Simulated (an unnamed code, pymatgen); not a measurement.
## Powder patterns of NaCu2Se2 with pymatgen

Wanted: positions, intensities and indices of the lines of NaCu2Se2. A made-up structure: cell and coordinates come from a PBEsol relaxation of a made-up starting structure.

Library: pymatgen 2026.9.24; kinematic powder X-ray diffraction, neutral independent atoms without anomalous dispersion, Lorentz-polarisation factor of an unpolarised beam without monochromator. For the neutron runs: kinematic powder neutron diffraction, constant wavelength, bound coherent scattering lengths of natural elements, Lorentz factor 1/(sin² θ cos θ), nuclear scattering alone.

## Run 1: Cu Kα (mean) X-rays, λ = 1.54184 Å

File sample.cif:

```cif
data_sample
_cell_length_a 5.37201
_cell_length_b 5.37314
_cell_length_c 13.08648
_cell_angle_alpha 90.0000
_cell_angle_beta 90.0000
_cell_angle_gamma 90.0000
_space_group_name_H-M_alt 'Fmmm'
_space_group_IT_number 69
loop_
_space_group_symop_operation_xyz
  'x,y,z'
  '-x,-y,-z'
  '-x,-y,z'
  'x,y,-z'
  'x,-y,-z'
  '-x,y,z'
  '-x,y,-z'
  'x,-y,z'
  'x+1/2,y,z+1/2'
  '-x+1/2,-y,-z+1/2'
  '-x+1/2,-y,z+1/2'
  'x+1/2,y,-z+1/2'
  'x+1/2,-y,-z+1/2'
  '-x+1/2,y,z+1/2'
  '-x+1/2,y,-z+1/2'
  'x+1/2,-y,z+1/2'
  'x+1/2,y+1/2,z'
  '-x+1/2,-y+1/2,-z'
  '-x+1/2,-y+1/2,z'
  'x+1/2,y+1/2,-z'
  'x+1/2,-y+1/2,-z'
  '-x+1/2,y+1/2,z'
  '-x+1/2,y+1/2,-z'
  'x+1/2,-y+1/2,z'
  'x,y+1/2,z+1/2'
  '-x,-y+1/2,-z+1/2'
  '-x,-y+1/2,z+1/2'
  'x,y+1/2,-z+1/2'
  'x,-y+1/2,-z+1/2'
  '-x,y+1/2,z+1/2'
  '-x,y+1/2,-z+1/2'
  'x,-y+1/2,z+1/2'
loop_
_atom_site_label
_atom_site_type_symbol
_atom_site_fract_x
_atom_site_fract_y
_atom_site_fract_z
_atom_site_occupancy
  Se1 Se 0.500000 0.000000 0.36612 1
  Cu1 Cu 0.750000 0.250000 0.250000 1
  Na1 Na 0.500000 0.000000 0.000000 1
```

File run.py:

```python
from pymatgen.analysis.diffraction.xrd import XRDCalculator
from pymatgen.core import Structure

s = Structure.from_file("sample.cif")
print(s.composition.formula, "|", len(s), "sites | density %.3f g/cm^3" % s.density)
calc = XRDCalculator(wavelength="CuKa", debye_waller_factors={"Se": 0.94, "Cu": 1.25, "Na": 1.4})
pat = calc.get_pattern(s, two_theta_range=(0, 80))
print("two_theta,d_spacing,intensity,reflections")
for tt, d, i, hkls in zip(pat.x, pat.d_hkls, pat.y, pat.hkls):
    if i < 0.1:
        continue
    print(f"{tt:.3f},{d:.4f},{i:.2f}," + " ".join("(" + " ".join(map(str, h["hkl"])) + ")x%d" % h["multiplicity"] for h in hkls))
```

```console
$ python run.py
```

```text
Na4 Cu8 Se8 | 20 sites | density 5.416 g/cm^3
two_theta,d_spacing,intensity,reflections
13.533,6.5432,100.00,(0 0 2)x2
24.398,3.6484,39.13,(1 1 1)x8
31.221,2.8648,71.69,(1 1 3)x8
33.351,2.6866,1.32,(0 2 0)x2
33.358,2.6860,1.32,(2 0 0)x2
36.142,2.4852,20.47,(0 2 2)x4
36.149,2.4848,20.46,(2 0 2)x4
41.398,2.1811,1.20,(0 0 6)x2
41.916,2.1553,12.93,(1 1 5)x8
43.592,2.0762,40.15,(0 2 4)x4
43.598,2.0760,40.13,(2 0 4)x4
47.890,1.8995,41.80,(2 2 0)x4
49.999,1.8242,11.92,(2 2 2)x8
54.165,1.6933,11.91,(0 2 6)x4
54.170,1.6932,11.91,(2 0 6)x4
54.456,1.6850,3.79,(1 3 1)x8
54.466,1.6847,3.78,(3 1 1)x8
54.722,1.6774,8.27,(1 1 7)x8
56.234,1.6358,10.82,(0 0 8)x2
58.278,1.5832,10.01,(1 3 3)x8
58.287,1.5830,10.00,(3 1 3)x8
65.121,1.4324,0.87,(2 2 6)x8
65.496,1.4251,2.83,(1 3 5)x8
65.505,1.4250,2.83,(3 1 5)x8
66.976,1.3972,0.19,(0 2 8)x4
66.981,1.3971,0.19,(2 0 8)x4
69.179,1.3580,0.13,(1 1 9)x8
70.046,1.3433,5.42,(0 4 0)x2
70.063,1.3430,5.42,(4 0 0)x2
71.730,1.3158,1.60,(0 4 2)x4
71.746,1.3156,1.60,(4 0 2)x4
72.186,1.3086,1.87,(0 0 10)x2
[... 7 lines left out ...]
```

Time and hardware: 1.1 s on 4 threads of Arm Neoverse V2, with other jobs on the host, peak memory 0.19 GiB.

39 lines are printed; the strongest is 002 at 13.53° (d = 6.543 Å).

## Run 2: neutrons of λ = 2.41 Å

File run.py:

```python
from pymatgen.analysis.diffraction.neutron import NDCalculator
from pymatgen.io.cif import CifParser

s = CifParser("sample.cif", occupancy_tolerance=1.01).parse_structures(primitive=False)[0]
print(s.composition.formula, "|", len(s), "sites | density %.3f g/cm^3" % s.density)
calc = NDCalculator(wavelength=2.41, debye_waller_factors={"Se": 1.07, "Cu": 1.13, "Na": 1.24})
pat = calc.get_pattern(s, two_theta_range=(0, 80))
from math import pi
print("  2theta        Q        d        I  hkl")
for tt, d, i, hkls in zip(pat.x, pat.d_hkls, pat.y, pat.hkls):
    if i >= 1:
        print(f"{tt:8.3f} {2 * pi / d:8.4f} {d:8.4f} {i:8.2f}  " + " ".join("(" + " ".join(map(str, h["hkl"])) + ")x%d" % h["multiplicity"] for h in hkls))
```

```console
$ python run.py
```

```text
Na4 Cu8 Se8 | 20 sites | density 5.416 g/cm^3
  2theta        Q        d        I  hkl
  21.224   0.9603   6.5432    80.92  (0 0 2)x2
  38.572   1.7222   3.6484    27.14  (1 1 1)x8
  43.224   1.9205   3.2716     1.36  (0 0 4)x2
  49.747   2.1932   2.8648    95.33  (1 1 3)x8
  53.298   2.3387   2.6866     1.31  (0 2 0)x2
  53.311   2.3392   2.6860     1.31  (2 0 0)x2
  58.007   2.5282   2.4852    39.22  (0 2 2)x4
  58.018   2.5287   2.4848    39.21  (2 0 2)x4
  67.074   2.8808   2.1811     2.23  (0 0 6)x2
  67.985   2.9152   2.1553    26.15  (1 1 5)x8
  70.954   3.0262   2.0762    71.27  (0 2 4)x4
  70.964   3.0266   2.0760    71.25  (2 0 4)x4
  78.748   3.3078   1.8995   100.00  (2 2 0)x4
```

It took 1.1 s on 4 threads of Arm Neoverse V2, with other jobs on the host, peak memory 0.19 GiB.

13 lines are printed; the strongest is 220 at 78.75° (d = 1.899 Å).

## Run 3: Cu Kα1 X-rays, λ = 1.54056 Å

Contents of run.py:

```python
from pymatgen.analysis.diffraction.xrd import XRDCalculator
from pymatgen.core import Lattice, Structure

s = Structure.from_spacegroup(
    "Fmmm", Lattice.orthorhombic(5.37201, 5.37314, 13.08648),
    ["Se", "Cu", "Na"],
    [[0.5, 0, 0.36612],
     [0.75, 0.25, 0.25],
     [0.5, 0, 0]], tol=1e-3)
print(s.composition.formula, "|", len(s), "sites | density %.3f g/cm^3" % s.density)
calc = XRDCalculator(wavelength="CuKa1")
pat = calc.get_pattern(s, two_theta_range=(0, 65))
print("two_theta,d_spacing,intensity,reflections")
for tt, d, i, hkls in zip(pat.x, pat.d_hkls, pat.y, pat.hkls):
    if i < 0.5:
        continue
    print(f"{tt:.3f},{d:.4f},{i:.2f}," + " ".join("(" + " ".join(map(str, h["hkl"])) + ")x%d" % h["multiplicity"] for h in hkls))
```

```console
$ python run.py
```

```text
Na4 Cu8 Se8 | 20 sites | density 5.416 g/cm^3
two_theta,d_spacing,intensity,reflections
13.521,6.5432,100.00,(0 0 2)x2
24.377,3.6484,39.78,(1 1 1)x8
31.194,2.8648,75.22,(1 1 3)x8
33.323,2.6866,1.32,(0 2 0)x2
33.330,2.6860,1.32,(2 0 0)x2
36.111,2.4852,22.46,(0 2 2)x4
36.118,2.4848,22.45,(2 0 2)x4
41.362,2.1811,1.38,(0 0 6)x2
41.880,2.1553,14.28,(1 1 5)x8
43.554,2.0762,44.78,(0 2 4)x4
43.560,2.0760,44.76,(2 0 4)x4
47.847,1.8995,48.08,(2 2 0)x4
49.955,1.8242,14.05,(2 2 2)x8
54.117,1.6933,14.46,(0 2 6)x4
54.121,1.6932,14.46,(2 0 6)x4
54.407,1.6850,4.31,(1 3 1)x8
54.417,1.6847,4.31,(3 1 1)x8
54.673,1.6774,9.50,(1 1 7)x8
56.184,1.6358,13.14,(0 0 8)x2
58.224,1.5832,12.08,(1 3 3)x8
58.234,1.5830,12.07,(3 1 3)x8
```

Time and hardware: 1.1 s on 4 threads of Arm Neoverse V2, with other jobs on the host, peak memory 0.19 GiB.

21 lines are printed; the strongest is 002 at 13.52° (d = 6.543 Å).

**Reading.** The cell of run 1 is orthorhombic, Fmmm. All indices obey h, k, l all odd or all even, so the lattice is face-centred (F). The space group sets no further condition on zones or rows. Absences alone leave F222, F2mm, Fm2m, Fmm2 and Fmmm; intensities must choose among them.

[Logs are printed without paths, hosts, clocks, repeated set-up lines and the standing remarks that a program may print on its own settings, such as how far it seeks lower states.]

[A formula made up here can match a known compound.]
